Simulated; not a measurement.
# The 2H-MoSe2 bilayer (2H stacking) under a gate

How does the 2H-MoSe2 bilayer (2H stacking) take up charge from its gate?

Main program and level: unnamed code; plane-wave DFT, LDA, built-in PAW, in the first sound run; inputs show where later runs differ.

Report form: the programs' logs are mostly left out.

### 1. Set-up

The cell holds 6 atoms: 4 Se and 2 Mo. Its edges and angles: a = 3.320 Å, b = 3.320 Å, c = 51.362 Å, α = 90.0°, β = 90.0°, γ = 120.0°. Regions: layer 1: 2H-MoSe2, 3 atoms (2 Se and 1 Mo); layer 2: 2H-MoSe2, 3 atoms (2 Se and 1 Mo). Vacuum lies along c.

### 2. Relaxing the slab

The starting cell is a guess, so the in-plane lattice and the atoms are relaxed first, with the slab cut off from its images along the normal.

File input.yaml:

```yaml
crystal:
  lattice:
    - [3.32, 0.0, 0.0]
    - [-1.66, 2.8752043406, 0.0]
    - [0.0, 0.0, 51.362127347]
  atoms:
    - { symbol: Se, position: [0.3333333333, 0.6666666667, 0.4010737301] }
    - { symbol: Mo, position: [0.0, 0.0, 0.4354479262] }
    - { symbol: Se, position: [0.3333333333, 0.6666666667, 0.4698221222] }
    - { symbol: Se, position: [0.0, 0.0, 0.5301778778] }
    - { symbol: Mo, position: [0.3333333333, 0.6666666667, 0.5645520738] }
    - { symbol: Se, position: [0.0, 0.0, 0.5989262699] }
  periodic: [true, true, false]
kpoints:
  mp_grid: { grid: [12, 12, 1] }
hamiltonian:
  xc: lda
scf:
  occupations: { method: fermi_dirac, width: 0.05 }
  convergence: { dr2_threshold: 1.0e-09 }
relax:
  f_tol: 0.004
  max_steps: 90
  cell: {}
output:
  write_potential: true
  write_density: true
  volumetric_format: npy
```

Command:

```sh
$ dft run input.yaml --threads 4 --pin off --max-ram 12288MiB --backend cpu --events-out ev --progress --plain --runs-dir out
```

Elapsed: 74 s, on 4 threads of Arm Neoverse V1, shared host; peak memory 1.2 GiB.

Step by step:

| step | energy less that of the first step (eV) | largest force component (eV/Å) | volume (Å³) |
| --- | --- | --- | --- |
| 1 | 0.0000 | 1.9596 | 490.29 |
| 2 | -0.4398 | 1.3415 | 477.78 |
| 3 | -0.6362 | 0.2392 | 465.83 |
| 4 | -0.6431 | 0.0419 | 468.72 |
| 5 | -0.6426 | 0.0737 | 469.76 |
| 6 | -0.6444 | 0.0024 | 468.77 |
| 7 | -0.6444 | 0.0005 | 468.73 |
| 8* | -0.6435 | 0.0005 | 468.73 |

Relaxation steps marked * repeat the geometry before them on a plane-wave basis chosen anew for their cell, so energy and pressure can jump there. Relaxation step 5 was tried and not accepted.

Forces are held to the 12 operations that the run works with; a distortion that breaks them can't arise in this run.

```
cell as run  before  after  change
      a (Å)   3.320  3.246  -2.2 %
      b (Å)   3.320  3.246  -2.2 %
```

The atoms that moved most (Å, along periodic axes as changes of fractional coordinates times the final cell, across vacuum about the mean position):

```csv
atom,dx,dy,dz,length
Se6,0.000,0.000,-0.245,0.245
Se1,0.000,0.000,0.245,0.245
Mo2,0.000,0.000,0.134,0.134
Mo5,0.000,0.000,-0.134,0.134
Se4,0.000,0.000,-0.027,0.027
Se3,0.000,0.000,0.027,0.027
```

Final coordinates:

```xyz
6
Lattice="3.2462 0.0000 0.0000 -1.6231 2.8113 0.0000 0.0000 0.0000 51.3621" Properties=species:S:1:pos:R:3
Se    0.0000    1.8742   20.8450
Mo    0.0000    0.0000   22.4997
Se    0.0000    1.8742   24.1584
Se    0.0000    0.0000   27.2037
Mo    0.0000    1.8742   28.8624
Se    0.0000    0.0000   30.5171
```

The lattice constant a goes from 3.320 to 3.246 Å.

### 3. Gated layer, added electrons 0, start network

The slab is cut off from its images along the normal. A charged sheet stands for each gate, the layer takes the opposite charge, and a barrier ahead of the sheet keeps electrons from leaking to it. The uncharged case sets the zero; a dense mesh is needed because few carriers fill a small part of the zone.

The cell differs from the one that the last finished run ended in (c 51.362 → 49.872 Å).

File input.yaml:

```yaml
crystal:
  lattice:
    - [3.2462035272, 0.0, 0.0]
    - [-1.6231017636, 2.8112947204, 0.0]
    - [0.0, 0.0, 49.8720709938]
  atoms:
    - { symbol: Se, position: [0.3333333333, 0.6666666667, 0.4030311876] }
    - { symbol: Mo, position: [0.0, 0.0, 0.4362094431] }
    - { symbol: Se, position: [0.3333333333, 0.6666666667, 0.4694693801] }
    - { symbol: Se, position: [0.0, 0.0, 0.5305306199] }
    - { symbol: Mo, position: [0.3333333333, 0.6666666667, 0.5637905569] }
    - { symbol: Se, position: [0.0, 0.0, 0.5969688124] }
  periodic: [true, true, false]
  symmetry: { detect: true }
kpoints:
  mp_grid: { grid: [48, 48, 1] }
  band_path:
    path: [[0, 0, 0], [0.5, 0, 0], [0.33333333, 0.33333333, 0], [0, 0, 0]]
    npoints: 16
hamiltonian:
  xc: lda
scf:
  occupations: { method: fermi_dirac, width: 0.02585 }
  convergence: { dr2_threshold: 1.0e-10 }
output:
  forces: true
  eigenvalues: true
  dos: { projected: true, e_range: [-3, 3], de: 0.01 }
  write_potential: true
  write_density: true
  volumetric_format: npy
  elf: true
external_charges:
  - { charge: 0, barrier: 10, axis: 3, height: 34.272, sigma: 0.25 }
```

It took 5.2 min on 4 threads; peak memory 3.4 GiB.

This step gave:

- gap on the k-mesh: 1.096 eV
- gap along the path: 1.096 eV
- smallest direct gap along the path: 1.582 eV
- gap, the smaller of path and mesh: 1.096 eV
- potential beyond the upper barrier and gate, less the barrier, from the Fermi level: 4.762 eV

Running mean over a fixed 2.6 Å (it still follows the layers) of the planar mean; beyond a gate it holds the 10 eV model barrier. Electron's electrostatic potential energy less the Fermi level against z:

```
z (Å)  electron's electrostatic potential energy less the Fermi level (eV)
    4                                                                 4.77
    5                                                                 4.77
    6                                                                 4.77
    7                                                                 4.77
    8                                                                 4.77
    9                                                                 4.77
   10                                                                 4.77
   11                                                                 4.77
   12                                                                 4.77
   13                                                                 4.77
   14                                                                 4.77
   15                                                                 4.77
   16                                                                 4.76
   17                                                                 4.73
   18                                                                 4.06
   19                                                                0.525
   20                                                                -4.01
   21                                                                -10.1
   22                                                                -10.5
   23                                                                -7.76
   24                                                                -1.77
   25                                                               -0.339
   26                                                                -2.24
   27                                                                -8.60
   28                                                                -10.5
   29                                                                -9.71
   30                                                                -3.25
   31                                                                 1.04
   32                                                                 4.30
   33                                                                 5.21
   34                                                                 8.73
   35                                                                 12.5
   36                                                                 14.7
   37                                                                 14.8
   38                                                                 14.8
   39                                                                 14.8
   40                                                                 14.8
   41                                                                 14.8
   42                                                                 14.8
   43                                                                 14.8
   44                                                                 14.8
   45                                                                 14.8
   46                                                                 14.8
```

The density of states has structure finer than the step of the table below, so its rows give means over 0.1 eV, whole bins alone (the curve runs from -3 to 2.56 eV). Peaks (eV: height): -2.88: 12.0, -2.64: 8.53, -1.57: 10.2, -1.33: 13.5, 1.29: 20.2, 1.63: 15.9.

The density of states by energy, zero at the Fermi level of the run, which the smearing sets inside the gap; means over each step:

```csv
energy (eV),density of states (states/eV a cell)
-2.9,6.63
-2.8,6.04
-2.7,7.10
-2.6,7.56
-2.5,7.28
-2.4,7.25
-2.3,5.74
-2.2,4.81
-2.1,4.69
-2.0,4.82
-1.9,5.14
-1.8,4.27
-1.7,3.87
-1.6,7.13
-1.5,7.47
-1.4,6.39
-1.3,6.53
-1.2,4.56
-1.1,3.52
-1.0,2.49
-0.9,1.58
-0.8,0.917
-0.7,0.412
-0.6,0.453
-0.5,0.0576
-0.4,0
-0.3,0
-0.2,0
-0.1,0
0.0,0
0.1,0
0.2,0
0.3,0
0.4,0
0.5,0
0.6,1.21
0.7,1.66
0.8,2.17
0.9,3.99
1.0,4.06
1.1,4.58
1.2,6.01
1.3,11.7
1.4,4.16
1.5,9.46
1.6,13.8
1.7,8.20
1.8,6.61
1.9,6.35
2.0,5.75
2.1,6.32
2.2,4.75
2.3,5.40
2.4,4.75
2.5,3.78
```

Projected DOS per atom over height of the atomic layer and energy from the Fermi level. Layers: Se Mo Se Se Mo Se from below.

Values in states/eV, 22 rows by 6 columns, each cell a mean:
```
0.55 1.03 0.54 0.54 1.03 0.55
0.56 1.38 0.75 0.75 1.38 0.56
0.59 1.65 0.71 0.71 1.65 0.59
0.94 3.34 0.75 0.75 3.34 0.94
0.73 2.51 0.52 0.52 2.50 0.73
0.50 2.14 0.36 0.36 2.14 0.50
0.23 1.20 0.31 0.31 1.20 0.23
0.10 0.40 0.16 0.16 0.40 0.10
0.00 0.00 0.00 0.00 0.00 0.00
0.00 0.00 0.00 0.00 0.00 0.00
0.00 0.00 0.00 0.00 0.00 0.00
0.00 0.00 0.00 0.00 0.00 0.00
0.00 0.09 0.08 0.08 0.09 0.00
0.06 0.47 0.13 0.13 0.47 0.06
0.28 1.16 0.36 0.36 1.16 0.28
0.70 1.77 0.64 0.64 1.77 0.70
0.83 1.60 0.60 0.60 1.60 0.83
0.74 0.79 0.77 0.77 0.79 0.74
0.80 0.77 0.78 0.78 0.77 0.80
1.07 1.20 1.03 1.03 1.20 1.07
1.21 1.21 1.17 1.17 1.21 1.21
0.86 1.11 0.94 0.94 1.11 0.86
```
Columns: height of the atomic layer (Å) from 20.1 to 29.8 (not evenly spaced); rows upwards: energy from the Fermi level (eV) from -2.98 to 2.52.

Electronic bands along the path, in eV, zero at the Fermi level of the run, which the smearing sets inside the gap:

```csv
point,band 43,band 44,band 45,band 46,band 47,band 48,band 49,band 50
Γ,-1.90,-1.90,-1.34,-0.53,2.21,2.21,2.26,2.26
halfway,-2.14,-1.97,-1.69,-1.61,0.91,1.31,1.52,1.67
M,-1.57,-1.53,-1.44,-1.29,1.26,1.29,1.57,1.78
halfway,-2.89,-2.61,-1.12,-0.99,1.15,1.23,1.86,2.01
K,-2.93,-2.93,-0.88,-0.75,0.83,0.83,1.44,2.06
halfway,-1.83,-1.75,-1.56,-1.52,0.59,1.07,1.47,1.50
Γ,-1.90,-1.90,-1.34,-0.53,2.21,2.21,2.26,2.26
```

ELF in the ca plane at fractional y = 0.667, with atoms of Se and Mo within 0.2 Å of it. It is the smooth field of the valence electrons, not physical close to the nuclei.

Ten even steps from '0' (0.00) to '9' (0.89), each cell a mean:
```
00000000000000000123432233123321014787764223
00000000000000000112321233123321014787764334
00000000000000024567764222357775202567652232
00000000000001368998787422687799610234434675
00000000000002579995367523674379830012237767
00000000000002589994257523673379830012237668
00000000000001368998777423687789710134335776
00000000000000125778775222467876302466642332
```
Columns run along c (16.0 Å, from fractional 0.26 to 0.58 of the cell), rows up along a (3.2 Å). Atoms in or near the plane, at fractional coordinates: Se at (0.40, 0.33), Se at (0.47, 0.33), Mo at (0.56, 0.33).

Valence density in the ca plane at fractional y = 0.667, with atoms of Se and Mo within 0.2 Å of it. It is the smooth field of the valence electrons, not physical close to the nuclei.

Ten steps, logarithmic in the rise over the least value, from '0' (0 e/Å³) to '9' (26 e/Å³), each cell a mean:
```
00000000000000000001111222111100000122211111
00000000000000000001111222111100000122211111
00000000000000000012221122122211000112212222
00000000000000000124542111234532100011124554
00000000000000001248963111248963100001135666
00000000000000001249973111259973100001135676
00000000000000000135642111235642100001124554
00000000000000000012222122122221000111212232
```
Columns run along c (16.0 Å, from fractional 0.26 to 0.58 of the cell), rows up along a (3.2 Å). Atoms in or near the plane, at fractional coordinates: Se at (0.40, 0.33), Se at (0.47, 0.33), Mo at (0.56, 0.33).

Electrostatic potential energy in the ca plane at fractional y = 0.667, with atoms of Se and Mo within 0.2 Å of it. With pseudopotentials it is smooth inside the atoms' cores, unlike the true potential.

Values in eV, 5 rows by 16 columns, each cell a mean:
```
  0   0   0   0   0   0  -2  -4 -15 -14  -4  -2  -3 -14  -7  -5
  0   0   0   0   0   0  -4 -11 -11 -11 -11  -4  -2  -9  -9 -15
  0   0   0   0   0  -1 -14 -21 -11 -11 -21 -14  -1  -3 -26 -46
  0   0   0   0   0  -1 -15 -17 -12 -12 -17 -15  -1  -3 -31 -49
  0   0   0   0   0   0  -8 -18 -10 -10 -18  -8  -2  -6 -15 -28
```
Columns run along c (16.0 Å, from fractional 0.26 to 0.58 of the cell; values clipped at the 3rd and 97th percentile), rows up along a (3.2 Å). Atoms in or near the plane, at fractional coordinates: Se at (0.40, 0.33), Se at (0.47, 0.33), Mo at (0.56, 0.33).

The gap, the smaller of path and mesh, is 1.096 eV.

### 4. Gated layer, added electrons 1×10¹³ per cm², start atoms

input.yaml, the sections that differ from step 3:

```yaml
total_charge: -0.009126
kpoints:
  mp_grid: { grid: [48, 48, 1] }
output:
  forces: true
  eigenvalues: true
  write_potential: true
  write_density: true
  volumetric_format: npy
external_charges:
  - { charge: 0, barrier: 10, axis: 3, height: 34.272, sigma: 0.25 }
  - { charge: 0.009126, axis: 3, height: 35.772, sigma: 0.5 }
# crystal, hamiltonian, scf: as in step 3
```

It took 5.2 min on 4 threads; peak memory 3.3 GiB.

This step gave:

| Quantity | Value |
| --- | --- |
| energy at zero smearing | -31223.0341 eV |
| potential beyond the upper barrier and gate, less the barrier, from the Fermi level | 3.334 eV |

Against the uncharged case this takes +1.43 V.

### 5. Gated layer, added electrons -1×10¹³ per cm², start atoms

Changes to input.yaml since step 4:

```diff
@@ -14,3 +14,3 @@
   symmetry: { detect: true }
-total_charge: -0.009126
+total_charge: 0.009126
 kpoints:
@@ -30,2 +30,2 @@
   - { charge: 0, barrier: 10, axis: 3, height: 34.272, sigma: 0.25 }
-  - { charge: 0.009126, axis: 3, height: 35.772, sigma: 0.5 }
+  - { charge: -0.009126, axis: 3, height: 35.772, sigma: 0.5 }
```

It took 5.9 min on 4 threads; peak memory 3.4 GiB; 24 min of CPU time.

Against the uncharged case this takes -1.45 V.

### 6. Gated layer, added electrons 3×10¹³ per cm², start atoms

Changes to input.yaml since step 5:

```diff
@@ -14,3 +14,3 @@
   symmetry: { detect: true }
-total_charge: 0.009126
+total_charge: -0.027378
 kpoints:
@@ -30,2 +30,2 @@
   - { charge: 0, barrier: 10, axis: 3, height: 34.272, sigma: 0.25 }
-  - { charge: -0.009126, axis: 3, height: 35.772, sigma: 0.5 }
+  - { charge: 0.027378, axis: 3, height: 35.772, sigma: 0.5 }
```

It took 4.9 min on 4 threads; peak memory 3.3 GiB; 20 min of CPU time.

Against the uncharged case this takes +3.23 V.

### 7. Gated layer, added electrons -3×10¹³ per cm², start atoms

Changes to input.yaml since step 6:

```diff
@@ -14,3 +14,3 @@
   symmetry: { detect: true }
-total_charge: -0.027378
+total_charge: 0.027378
 kpoints:
@@ -30,2 +30,2 @@
   - { charge: 0, barrier: 10, axis: 3, height: 34.272, sigma: 0.25 }
-  - { charge: 0.027378, axis: 3, height: 35.772, sigma: 0.5 }
+  - { charge: -0.027378, axis: 3, height: 35.772, sigma: 0.5 }
```

Wall time 5.3 min (4 threads); peak memory 3.4 GiB.

Against the uncharged case this takes -3.33 V.

### 8. Gated layer, added electrons 10×10¹³ per cm²

input.yaml, the sections that differ from step 7:

```yaml
total_charge: -0.09126
kpoints:
  mp_grid: { grid: [48, 48, 1] }
  band_path:
    path: [[0, 0, 0], [0.5, 0, 0], [0.33333333, 0.33333333, 0], [0, 0, 0]]
    npoints: 16
output:
  forces: true
  eigenvalues: true
  dos: { projected: true, e_range: [-3, 3], de: 0.01 }
  write_potential: true
  write_density: true
  volumetric_format: npy
  elf: true
external_charges:
  - { charge: 0, barrier: 10, axis: 3, height: 34.272, sigma: 0.25 }
  - { charge: 0.09126, axis: 3, height: 35.772, sigma: 0.5 }
# crystal, hamiltonian, scf: as in step 7
```

Wall time 5.5 min (4 threads); peak memory 3.3 GiB; 22 min of CPU time.

Running mean over a fixed 2.6 Å (it still follows the layers) of the planar mean; beyond a gate it holds the 10 eV model barrier. Table of electron's electrostatic potential energy less the Fermi level by z:

z (Å), electron's electrostatic potential energy less the Fermi level (eV) and a bar from the least value:
```
        4        4.4 ###########################
        6        4.4 ###########################
        8        4.4 ###########################
       10        4.4 ###########################
       12        4.4 ###########################
       14        4.4 ###########################
       16        4.4 ###########################
       18        3.7 ##########################
       20       -4.4 ############
       22      -10.9 #
       24       -2.2 ################
       26       -2.8 ##############
       28      -11.2 
       30       -4.1 ############
       32        1.8 ######################
       34        2.9 ########################
       36        6.2 ##############################
       38        5.7 #############################
       40        5.7 #############################
       42        5.7 #############################
       44        5.7 #############################
       46        5.7 #############################
```

Against the uncharged case this takes +9.05 V.

### 9. Gated layer, added electrons -10×10¹³ per cm²

Changes to input.yaml since step 8:

```diff
@@ -14,3 +14,3 @@
   symmetry: { detect: true }
-total_charge: -0.09126
+total_charge: 0.09126
 kpoints:
@@ -35,2 +35,2 @@
   - { charge: 0, barrier: 10, axis: 3, height: 34.272, sigma: 0.25 }
-  - { charge: 0.09126, axis: 3, height: 35.772, sigma: 0.5 }
+  - { charge: -0.09126, axis: 3, height: 35.772, sigma: 0.5 }
```

Run time: 5.8 min. Hardware: 4 threads; peak memory 3.4 GiB; 23 min of CPU time.

Against the uncharged case this takes -9.81 V.

### 10. The series together

This step: plane-wave DFT, LDA, built-in PAW; charging by gates.

The potential behind each gate is read from every run and counted from the uncharged case.

Voltage on the gate against the layer's Fermi level, from the uncharged case. The gate voltage by added electrons:

```csv
added electrons (10¹³ per cm²),gate voltage (V)
-10.00,-9.81
-3.00,-3.33
-1.00,-1.45
0.00,0
1.00,1.43
3.00,3.23
10.00,9.05
```

Charge step over voltage step between neighbouring densities. Total capacitance against added electrons:

| added electrons (10¹³ per cm²) | total capacitance (µF/cm²) |
| --- | --- |
| -6.50 | 1.73 |
| -2.00 | 1.70 |
| -0.50 | 1.11 |
| 0.50 | 1.12 |
| 2.00 | 1.78 |
| 6.50 | 1.93 |

Work function of the face away from the gate. Work function of the far face against added electrons:

| added electrons (1e13 /cm²) | work function of the far face (eV) |
| --- | --- |
| -10.00 | 5.27 |
| -3.00 | 5.27 |
| -1.00 | 5.27 |
| 0.00 | 4.77 |
| 1.00 | 4.27 |
| 3.00 | 4.30 |
| 10.00 | 4.40 |

By hand: 10¹³ electrons per cm² are 0.001 e/Å², which by Gauss's law end a field of 0.181 V/Å. At 10×10¹³ holes per cm² the field towards a gate is 1.810 V/Å, which over the 6 Å from the outer atoms would drop 10.86 V; the run needs 9.81 V.

(Continued in part 2 of 2.)

[Logs are printed without paths, hosts, clocks, repeated set-up lines and the standing remarks that a program may print on its own settings, such as how far it seeks lower states.]

[Hosts, paths, dates, database ids (printed as entryN), source tags and the programs' standing remarks are cut or masked in the printed files.]

[Maps of the electrostatic potential energy from the program leave out the sawtooth potential of an applied field or a dipole correction, so their vacuum need not be flat; planar profiles and work functions include it.]
